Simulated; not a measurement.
# GaAs wire along [111], 24 atoms a period, H-terminated: bands under strain

Wanted: the relaxed geometry and the bands of the GaAs wire along [111], 24 atoms a period, H-terminated.

Main program and level: unnamed code; DFT PBE, plane waves, PAW; relaxation of a wire's period, in the first sound run; inputs show where later runs differ.

## 1. Set-up

The cell holds 48 atoms: 12 Ga, 12 As and 24 H. Cell: a = 15.479 Å, b = 16.793 Å, c = 9.959 Å, α = 90.0°, β = 90.0°, γ = 90.0°. Vacuum lies along a and b. The structure's axis is c.

## 2. The relaxed wire

Band widths follow the bond lengths, so the wire is relaxed first. The atoms and the third cell vector are free; the box across stays fixed as vacuum. A Fermi-Dirac smearing is set since the result may be a metal. The pressure printed is a third of the stress's trace over the whole box, vacuum included; only the stress along the axis is relaxed.

input.yaml

```yaml
crystal:
  lattice:
    - [15.479, 0.0, 0.0]
    - [0.0, 16.793, 0.0]
    - [0.0, 0.0, 9.9592921435]
  atoms:
    - { symbol: Ga, position: [0.302995323, 0.500850342, 0.0] }
    - { symbol: Ga, position: [0.434330163, 0.710529464, 0.0] }
    - { symbol: As, position: [0.302995323, 0.500850342, 0.25] }
    - { symbol: As, position: [0.434330163, 0.291171219, 0.25] }
    - { symbol: As, position: [0.434330163, 0.710529464, 0.25] }
    - { symbol: As, position: [0.565665004, 0.500850342, 0.25] }
    - { symbol: H, position: [0.219652432, 0.684989377, 0.280451396] }
    - { symbol: H, position: [0.649007894, 0.684989377, 0.280451396] }
    - { symbol: H, position: [0.696999844, 0.342251395, 0.280451396] }
    - { symbol: H, position: [0.780342734, 0.475310254, 0.280451396] }
    - { symbol: H, position: [0.221234892, 0.457339533, 0.30187785] }
    - { symbol: H, position: [0.352569733, 0.247660411, 0.30187785] }
    - { symbol: H, position: [0.434330163, 0.797551081, 0.30187785] }
    - { symbol: H, position: [0.516090593, 0.247660411, 0.30187785] }
    - { symbol: Ga, position: [0.302995323, 0.640636424, 0.333333333] }
    - { symbol: Ga, position: [0.434330163, 0.430957301, 0.333333333] }
    - { symbol: Ga, position: [0.565665004, 0.640636424, 0.333333333] }
    - { symbol: Ga, position: [0.696999844, 0.430957301, 0.333333333] }
    - { symbol: As, position: [0.302995323, 0.640636424, 0.583333333] }
    - { symbol: As, position: [0.434330163, 0.430957301, 0.583333333] }
    - { symbol: As, position: [0.565665004, 0.640636424, 0.583333333] }
    - { symbol: As, position: [0.696999844, 0.430957301, 0.583333333] }
    - { symbol: H, position: [0.219652432, 0.405417213, 0.613784729] }
    - { symbol: H, position: [0.302995323, 0.272358354, 0.613784729] }
    - { symbol: H, position: [0.565665004, 0.272358354, 0.613784729] }
    - { symbol: H, position: [0.780342734, 0.615096336, 0.613784729] }
    - { symbol: H, position: [0.221234892, 0.597125615, 0.635211184] }
    - { symbol: H, position: [0.302995323, 0.727658041, 0.635211184] }
    - { symbol: H, position: [0.565665004, 0.727658041, 0.635211184] }
    - { symbol: H, position: [0.778760274, 0.387446493, 0.635211184] }
    - { symbol: Ga, position: [0.302995323, 0.36106426, 0.666666667] }
    - { symbol: Ga, position: [0.434330163, 0.570743383, 0.666666667] }
    - { symbol: Ga, position: [0.565665004, 0.36106426, 0.666666667] }
    - { symbol: Ga, position: [0.696999844, 0.570743383, 0.666666667] }
    - { symbol: As, position: [0.302995323, 0.36106426, 0.916666667] }
    - { symbol: As, position: [0.434330163, 0.570743383, 0.916666667] }
    - { symbol: As, position: [0.565665004, 0.36106426, 0.916666667] }
    - { symbol: As, position: [0.696999844, 0.570743383, 0.916666667] }
    - { symbol: H, position: [0.219652432, 0.545203295, 0.947118062] }
    - { symbol: H, position: [0.350987273, 0.754882418, 0.947118062] }
    - { symbol: H, position: [0.434330163, 0.202465313, 0.947118062] }
    - { symbol: H, position: [0.517673053, 0.754882418, 0.947118062] }
    - { symbol: H, position: [0.221234892, 0.317553452, 0.968544517] }
    - { symbol: H, position: [0.647425434, 0.317553452, 0.968544517] }
    - { symbol: H, position: [0.696999844, 0.657765, 0.968544517] }
    - { symbol: H, position: [0.778760274, 0.527232574, 0.968544517] }
    - { symbol: Ga, position: [0.434330163, 0.291171219, 0.0] }
    - { symbol: Ga, position: [0.565665004, 0.500850342, 0.0] }
kpoints:
  mp_grid: { grid: [1, 1, 9] }
scf:
  occupations: { method: fermi_dirac, width: 0.05 }
hamiltonian:
  xc: pbe
relax:
  cell: { fix: [a, b, alpha, beta, gamma] }
  max_steps: 45
  f_tol: 0.03
```

Started as:

```console
dft run input.yaml --threads 4 --pin off --max-ram 16384MiB --backend cpu --events-out ev --progress --plain --runs-dir out
```

Numbers of over 12 decimals in the logs are rounded to 6 here.

The program printed:

```text
Engine: dft, aarch64-unknown-linux-gnu
Pseudopotentials: kind: paw
Pseudopotential: Ga, paw, valence charge 13, recommended cutoff 420 eV (normal), Ga.paw
Pseudopotential: As, paw, valence charge 15, recommended cutoff 420 eV (normal), As.paw
Pseudopotential: H, paw, valence charge 1, recommended cutoff 420 eV (normal), H.paw
Functional definition: PBE
  parameter kappa = 0.804
  parameter beta = 0.066725
  exchange = pbe_x(kappa = kappa, mu = beta*pi^2/3)
  correlation = pbe_c(beta = beta)
Crystal: 48 atoms, lattice volume = 2588.807 Å³
Basis set: ecut = 420 eV, 50627 PW (Γ), exchange–correlation on 216×240×144 points (8 copies of the dense FFT grid, shifted against one another)
Bands: 228, of which v1, the nominal top of the filled ones, is band 180 counted from 1 (179 counted from 0)
Symmetry: 1 space group operations
Space group: P1 (ITA 1), of the structure as read, at distance tolerance 1.4e-4 Å
k-points: 5 of 9 (time reversal used)
Non-local potential: Ga, projectors of the file, l = 0: 2, l = 1: 2, l = 2: 3, l = 3: 1
Non-local potential: As, projectors of the file, l = 0: 2, l = 1: 2, l = 2: 3, l = 3: 1
Non-local potential: H, projectors of the file, l = 0: 2, l = 1: 1
PAW form: soft (Blöchl's): semilocal exchange-correlation on the pseudo side does not see the compensation charge
PAW one-centre angular grid: Ga, 590 points (default); XC on 64 Gauss nodes
PAW one-centre angular grid: As, 590 points (default); XC on 64 Gauss nodes
PAW one-centre angular grid: H, 110 points (default); XC on 64 Gauss nodes
Initial density: superposition of atomic densities (neutral atoms: chi_scale 0, normalization atom), corrected by the library's trained network
Initial wavefunctions: pseudopotential atomic-orbital guess
Functional: x = pbe(κ = 0.804, μ = 0.219515), c = pbe(β = 0.066725)
SCF iter   1: F=—  HF=-104050.082278 eV  |F-HF|=—  |Δ(HF+E_count)|=         —  Δρ=1.91e-3  dr2=2.29e-1  ethr=1.77e-3  ⟨swp⟩=6.0  Hψ=4488  notcnv=0  defer=104
preconditioner: auto → Resta (q_TF=auto, 1.964 Å⁻¹)  ε∞=1.7  [insulator: Δε(μ)=2.748 eV  Ē_g=13.749 eV  σ=0.050 eV  W_gap=1.00  n_scr=320 (ndim 8)  ℏωp=11.3 eV  f_vac=0.665  D(μ)=0.00/eV (n_scr^D=0)  ε∞_Penn≈1.7  vacuum switching on, ρ_ref=1.4e-2 e/Å³]
SCF iter   2: F=—  HF=-104050.019770 eV  |F-HF|=—  |Δ(HF+E_count)|=   6.25e-2  Δρ=6.25e-4  dr2=2.18e-2  ethr=6.35e-5  ⟨swp⟩=4.0  Hψ=1985  notcnv=0  defer=201
SCF iter   3: F=—  HF=-104050.021459 eV  |F-HF|=—  |Δ(HF+E_count)|=   1.69e-3  Δρ=3.29e-4  dr2=4.15e-3  ethr=6.05e-6  ⟨swp⟩=2.0  Hψ=1539  notcnv=0  defer=201
SCF iter   4: F=—  HF=-104050.023559 eV  |F-HF|=—  |Δ(HF+E_count)|=   2.10e-3  Δρ=1.25e-4  dr2=5.94e-4  ethr=1.15e-6  ⟨swp⟩=2.0  Hψ=1314  notcnv=0  defer=201
SCF iter   5: F=—  HF=-104050.024173 eV  |F-HF|=—  |Δ(HF+E_count)|=   6.14e-4  Δρ=4.15e-5  dr2=1.10e-4  ethr=1.65e-7  ⟨swp⟩=2.0  Hψ=1599  notcnv=0  defer=201
SCF iter   6: F=—  HF=-104050.024173 eV  |F-HF|=—  |Δ(HF+E_count)|=   2.09e-7  Δρ=1.42e-5  dr2=5.86e-6  ethr=3.06e-8  ⟨swp⟩=2.0  Hψ=1614  notcnv=0  defer=201
SCF iter   7: F=—  HF=-104050.024403 eV  |F-HF|=—  |Δ(HF+E_count)|=   2.30e-4  Δρ=4.98e-6  dr2=6.76e-7  ethr=1.63e-9  ⟨swp⟩=2.0  Hψ=2040  notcnv=0  defer=201
SCF iter   8: F=—  HF=-104050.024404 eV  |F-HF|=—  |Δ(HF+E_count)|=   1.48e-6  Δρ=1.86e-6  dr2=1.02e-7  ethr=2.78e-11  ⟨swp⟩=4.0  Hψ=3494  notcnv=0
SCF iter   9: F=-104050.024404 eV  HF=-104050.024404 eV  |F-HF|=1.28e-8  |Δ(HF+E_count)|=   2.24e-7  Δρ=5.48e-7  dr2=2.53e-8  ethr=2.78e-11  ⟨swp⟩=4.0  Hψ=3160  notcnv=0
SCF 1 converged in 9 iterations: F = -104050.024404 eV  dr2 = 2.53e-8
  greatest PAW one-centre occupation: 0.999 electrons in one spin orbital (limit 2), on the As atom at site 3 (counted from 0), in its partial waves of l = 2
relax step   1: F+E_penalty+E_count = -104050.02440429 eV  Δ(F+E_penalty+E_count) = +0.000e0 eV  max|allowed force component| = 7.349e-1 eV/Å  Δτ_max = 0.0000 Å  P = -0.350 GPa  Ω = 2588.807 Å³  fix = [a, b, alpha, beta, gamma]  reactions: a -0.518, b -0.515 GPa; alpha +0.000, beta -0.000, gamma -0.000 GPa/rad  (9 SCF iters, dr2 threshold 1.00e-7 eV, accepted)
Crystal: 48 atoms, lattice volume = 2588.567 Å³
Basis set: ecut = 420 eV, 50619 PW (Γ), exchange–correlation on 216×240×144 points (8 copies of the dense FFT grid, shifted against one another)
Initial density: handed on by an earlier stage of this run
Initial wavefunctions: those handed on with the density
iter 1 solved again at ethr=3.36e-4 eV; its pass at ethr=3.10e-3 eV (dr2=1.21e0 eV) is discarded
SCF iter   1: F=—  HF=-104051.410376 eV  |F-HF|=—  |Δ(HF+E_count)|=         —  Δρ=8.31e-3  dr2=1.23e0  ethr=3.36e-4  ⟨swp⟩=4.0  Hψ=4948  notcnv=0
preconditioner: auto → Resta (q_TF=auto, 1.964 Å⁻¹)  ε∞=1.7  [insulator: Δε(μ)=2.734 eV  Ē_g=13.776 eV  σ=0.050 eV  W_gap=1.00  n_scr=320 (ndim 8)  ℏωp=11.3 eV  f_vac=0.668  D(μ)=0.00/eV (n_scr^D=0)  ε∞_Penn≈1.7  vacuum switching on, ρ_ref=1.4e-2 e/Å³]
SCF iter   2: F=—  HF=-104051.169363 eV  |F-HF|=—  |Δ(HF+E_count)|=   2.41e-1  Δρ=4.02e-3  dr2=2.14e-1  ethr=3.36e-4  ⟨swp⟩=4.4  Hψ=1868  notcnv=0
SCF iter   3: F=—  HF=-104051.164630 eV  |F-HF|=—  |Δ(HF+E_count)|=   4.73e-3  Δρ=1.11e-3  dr2=7.27e-2  ethr=5.95e-5  ⟨swp⟩=3.6  Hψ=2061  notcnv=0  defer=42
SCF iter   4: F=—  HF=-104051.150475 eV  |F-HF|=—  |Δ(HF+E_count)|=   1.42e-2  Δρ=3.29e-4  dr2=2.92e-3  ethr=2.02e-5  ⟨swp⟩=3.0  Hψ=2092  notcnv=0  defer=187
SCF iter   5: F=—  HF=-104051.150832 eV  |F-HF|=—  |Δ(HF+E_count)|=   3.56e-4  Δρ=7.63e-5  dr2=1.71e-4  ethr=8.10e-7  ⟨swp⟩=2.0  Hψ=1576  notcnv=0  defer=187
SCF iter   6: F=—  HF=-104051.150835 eV  |F-HF|=—  |Δ(HF+E_count)|=   3.19e-6  Δρ=2.79e-5  dr2=1.67e-5  ethr=4.76e-8  ⟨swp⟩=2.0  Hψ=1759  notcnv=0  defer=187
SCF iter   7: F=-104051.150842 eV  HF=-104051.150842 eV  |F-HF|=7.56e-7  |Δ(HF+E_count)|=   6.54e-6  Δρ=8.40e-6  dr2=1.56e-6  ethr=1.33e-9  ⟨swp⟩=4.0  Hψ=3560  notcnv=0
SCF 2 converged in 7 iterations: F = -104051.150842 eV  dr2 = 1.56e-6
relax step   2: F+E_penalty+E_count = -104051.15084228 eV  Δ(F+E_penalty+E_count) = -1.126e0 eV  max|allowed force component| = 3.583e-1 eV/Å  Δτ_max = 0.1963 Å  P = -0.161 GPa  Ω = 2588.567 Å³  energy of the carried Pulay correction = +3.730e-5 eV  fix = [a, b, alpha, beta, gamma]  reactions: a -0.180, b -0.178 GPa; alpha +0.000, beta -0.000, gamma +0.000 GPa/rad  (7 SCF iters, dr2 threshold 4.80e-6 eV, accepted)
Crystal: 48 atoms, lattice volume = 2587.780 Å³
Basis set: ecut = 420 eV, 50603 PW (Γ), exchange–correlation on 216×240×144 points (8 copies of the dense FFT grid, shifted against one another)
[...]
basis re-selected at this cell: Δ(F+E_penalty+E_count) = +4.027e-4 eV, ΔP = +0.000 GPa vs the last step (what re-selecting the basis moved, of the pressure what is left beyond the Pulay correction that the steps carried, after the strain that the cell walked since its last selection, with what the two solves' SCF thresholds leave and, on support functions, any second-order correction that the steps lacked; it is no m [...]
SCF converged after 4 iterations
Free energy (F): -104051.317437 eV
Harris-Foulkes:  -104051.317437 eV  (|F-HF|=1.46e-10)
Internal energy: -104051.317437 eV  (E = F + TS)
E sigma→0 (E₀):  -104051.317437 eV
Fermi energy:    -1.217091 eV
--- Per-component energies (eV) ---
  E_band       = -7258.679079
  E_kinetic    = 2928.022487
  E_local      = -188472.016600  (includes V_loc(G=0)·N_el)
  E_nonlocal   = -2912.879242
  E_hartree    = 92636.550005
  E_xc         = -1979.121327
  E_vxc        = -1903.153263  (∫ρ·V_xc dr)
  E_paw        = -45904.810674  (= ΣΔE_a)
  E_vpaw       = -2171.725572  (= ΣTr[D̂ρ^β])
  E_aug_tail   = -0.029515  (compensation charges beyond the density's cutoff)
  E_ewald      = 39652.967430
  E_smearing   = -0.000000  (= −TS)
  E_closure    = 0.000000  (closes the sum)
  Σ components = -104051.317437   (vs F -104051.317437, Δ=0.00e0)
--- Forces (eV/Å), atoms counted from 1 ---
  atom   1  Ga    -0.00487476     0.00203582    -0.00120973
  atom   2  Ga     0.00197394     0.00672543    -0.00274865
  atom   3  As     0.00052907     0.00591257    -0.00068460
  atom   4  As     0.00352688     0.00001392     0.00622549
  atom   5  As    -0.00633400    -0.00145310     0.00488967
  atom   6  As     0.00444234     0.00606445     0.00304661
  atom   7  H     -0.00249519    -0.00045340     0.00434140
  atom   8  H     -0.00101749     0.00365383    -0.00173664
  atom   9  H     -0.00320327     0.00002555     0.00548722
  atom  10  H     -0.00132213    -0.00351941    -0.00025108
  atom  11  H     -0.00099084    -0.00171678    -0.00324855
  atom  12  H     -0.00124375    -0.00017777    -0.00039416
  atom  13  H      0.00208571    -0.00065662    -0.00103767
  atom  14  H     -0.00257170    -0.00153358    -0.00223334
  atom  15  Ga    -0.00285948    -0.00123227    -0.00778741
  atom  16  Ga    -0.00371788    -0.00864366    -0.00275729
  atom  17  Ga     0.00419127     0.00342362    -0.00105889
  atom  18  Ga     0.00480898    -0.00504475    -0.00265026
  atom  19  As    -0.00174115    -0.00302857     0.00632229
  atom  20  As     0.00287866    -0.00692588     0.00304650
  atom  21  As     0.00482714    -0.00351693    -0.00077293
  atom  22  As     0.00194324     0.00624864     0.00492175
  atom  23  H      0.00155120     0.00261099     0.00543789
  atom  24  H     -0.00232224     0.00286648    -0.00019259
  atom  25  H      0.00365476    -0.00097750    -0.00175242
  atom  26  H      0.00079380     0.00240107     0.00435795
  atom  27  H     -0.00010865     0.00290409    -0.00227642
  atom  28  H      0.00051123     0.00118208    -0.00045624
  atom  29  H     -0.00098186     0.00173145    -0.00333030
  atom  30  H     -0.00160600    -0.00151319    -0.00102880
  atom  31  Ga    -0.00661734    -0.00162208    -0.00273521
  atom  32  Ga    -0.00540515     0.00755057    -0.00268453
  atom  33  Ga     0.00080498    -0.00516644    -0.00117308
  atom  34  Ga     0.00034157     0.00318940    -0.00776207
  atom  35  As     0.00442149    -0.00478834     0.00488372
  atom  36  As    -0.00759758     0.00076022     0.00310450
  atom  37  As    -0.00547634    -0.00246792    -0.00065470
  atom  38  As    -0.00171035     0.00300347     0.00633287
  atom  39  H     -0.00273551    -0.00274229    -0.00174684
  atom  40  H      0.00362381     0.00060623    -0.00018449
  atom  41  H      0.00166412    -0.00188814     0.00438586
  atom  42  H      0.00151225    -0.00274063     0.00546987
  atom  43  H     -0.00044695     0.00210385    -0.00099105
  atom  44  H      0.00198405    -0.00001961    -0.00334201
  atom  45  H      0.00257409    -0.00140630    -0.00227828
  atom  46  H      0.00077650    -0.00098151    -0.00040284
  atom  47  Ga     0.00263850    -0.00190531    -0.00777263
  atom  48  Ga     0.00931911     0.00110821    -0.00291793
  max |Σ_I F_I| component: 9.11e-7 eV/Å
--- Stress (GPa, compression-positive) ---
        0.004230      -0.000010       0.000010
       -0.000010       0.006649      -0.000305
        0.000010      -0.000305       0.006140
  P = ⅓ Tr σ = 0.0057 GPa (0.057 kbar)
--- Relaxed structure (6 steps of the walk, 6 accepted, 1 SCFs on fresh bases) ---
  F+E_penalty+E_count = -104051.31743656 eV   max|allowed force component| = 9.319e-3 eV/Å   (the final SCF, on the basis selected at the relaxed cell)
  cell:  # Å, volume = 2586.2460 Å³
    - [15.479, 0, 0]
    - [0, 16.793, 0]
    - [0, 0, 9.949440]
  atoms:
    - { symbol: Ga, position: [0.297405, 0.501321, -0.00343166] }
    - { symbol: Ga, position: [0.434254, 0.719227, -0.00969151] }
    - { symbol: As, position: [0.311211, 0.505591, 0.247614] }
    - { symbol: As, position: [0.435341, 0.303292, 0.242335] }
    - { symbol: As, position: [0.433288, 0.703682, 0.242390] }
    - { symbol: As, position: [0.570924, 0.503102, 0.259473] }
    - { symbol: H, position: [0.211381, 0.688462, 0.286744] }
    - { symbol: H, position: [0.650722, 0.692975, 0.285063] }
    - { symbol: H, position: [0.689939, 0.337814, 0.281571] }
    - { symbol: H, position: [0.784928, 0.477127, 0.278241] }
    - { symbol: H, position: [0.233401, 0.462413, 0.306648] }
    - { symbol: H, position: [0.361172, 0.257217, 0.305286] }
    - { symbol: H, position: [0.432169, 0.787908, 0.299547] }
    - { symbol: H, position: [0.508251, 0.254208, 0.302040] }
    - { symbol: Ga, position: [0.297313, 0.645493, 0.324963] }
    - { symbol: Ga, position: [0.439721, 0.439450, 0.347168] }
    - { symbol: Ga, position: [0.568930, 0.644881, 0.329891] }
    - { symbol: Ga, position: [0.705157, 0.426651, 0.323656] }
    - { symbol: As, position: [0.313832, 0.633822, 0.575655] }
    - { symbol: As, position: [0.433790, 0.425647, 0.592801] }
    - { symbol: As, position: [0.565948, 0.631696, 0.580943] }
    - { symbol: As, position: [0.691087, 0.435231, 0.575733] }
    - { symbol: H, position: [0.218978, 0.413111, 0.614941] }
    - { symbol: H, position: [0.302525, 0.267705, 0.611655] }
    - { symbol: H, position: [0.572304, 0.267018, 0.618351] }
    - { symbol: H, position: [0.787677, 0.620008, 0.620091] }
    - { symbol: H, position: [0.231234, 0.600183, 0.635296] }
    - { symbol: H, position: [0.307666, 0.716054, 0.638648] }
    - { symbol: H, position: [0.564289, 0.715395, 0.639986] }
    - { symbol: H, position: [0.770783, 0.394010, 0.632885] }
    - { symbol: Ga, position: [0.294912, 0.356628, 0.657015] }
    - { symbol: Ga, position: [0.439526, 0.562215, 0.680508] }
    - { symbol: Ga, position: [0.568001, 0.356360, 0.663198] }
    - { symbol: Ga, position: [0.704343, 0.572878, 0.658317] }
    - { symbol: As, position: [0.309997, 0.363619, 0.909096] }
    - { symbol: As, position: [0.429582, 0.573825, 0.926145] }
    - { symbol: As, position: [0.557137, 0.365304, 0.914255] }
    - { symbol: As, position: [0.685151, 0.565510, 0.909005] }
    - { symbol: H, position: [0.211284, 0.542478, 0.951635] }
    - { symbol: H, position: [0.346894, 0.757577, 0.944964] }
    - { symbol: H, position: [0.435321, 0.194128, 0.953518] }
    - { symbol: H, position: [0.525326, 0.751453, 0.948168] }
    - { symbol: H, position: [0.231444, 0.320574, 0.966254] }
    - { symbol: H, position: [0.636615, 0.324774, 0.973263] }
    - { symbol: H, position: [0.694814, 0.648265, 0.968649] }
    - { symbol: H, position: [0.765514, 0.529341, 0.971979] }
    - { symbol: Ga, position: [0.432700, 0.284229, -0.00834488] }
    - { symbol: Ga, position: [0.555024, 0.500964, 0.013834] }
```

Run time: 11 min. Hardware: 4 threads of Arm Neoverse V1, shared host; peak memory 9.4 GiB; 43 min of CPU time.

Relaxation path:

```tsv
step	energy less that of the first step (eV)	largest force component (eV/Å)	pressure (GPa)	volume (Å³)
1	0.0000	0.7349	-0.35	2588.81
2	-1.1264	0.3583	-0.16	2588.57
3	-1.2489	0.1135	-0.04	2587.78
4	-1.2721	0.1885	0.04	2586.13
5	-1.2912	0.0329	0.02	2582.48
6	-1.2934	0.0093	0.01	2586.25
7*	-1.2930	0.0093	0.01	2586.25
```

Relaxation steps marked * repeat the geometry before them on a plane-wave basis chosen anew for their cell, so energy and pressure can jump there.

```tsv
cell as run	before	after	change
c (Å)	9.959	9.949	-0.1 %
```

The atoms that moved most (Å, along periodic axes as changes of fractional coordinates times the final cell, across vacuum about the mean position):

```tsv
atom	dx	dy	dz	length
As4	0.016	0.204	-0.076	0.218
As38	-0.183	-0.088	-0.076	0.217
As19	0.168	-0.114	-0.076	0.217
Ga16	0.083	0.143	0.138	0.215
Ga48	-0.165	0.002	0.138	0.215
Ga32	0.080	-0.143	0.138	0.214
H29	-0.021	-0.206	0.048	0.212
H11	0.188	0.085	0.047	0.212
```

This step gave:

| Quantity | Value |
| --- | --- |
| cell length along the wire | 9.949 Å |

The cell's length comes to 9.949 Å with spin left out.

[end of part 1 of 3]

[Logs are printed without paths, hosts, clocks, repeated set-up lines and the standing remarks that a program may print on its own settings, such as how far it seeks lower states.]

[Hosts, paths, dates, database ids (printed as entryN), source tags and the programs' standing remarks are cut or masked in the printed files.]
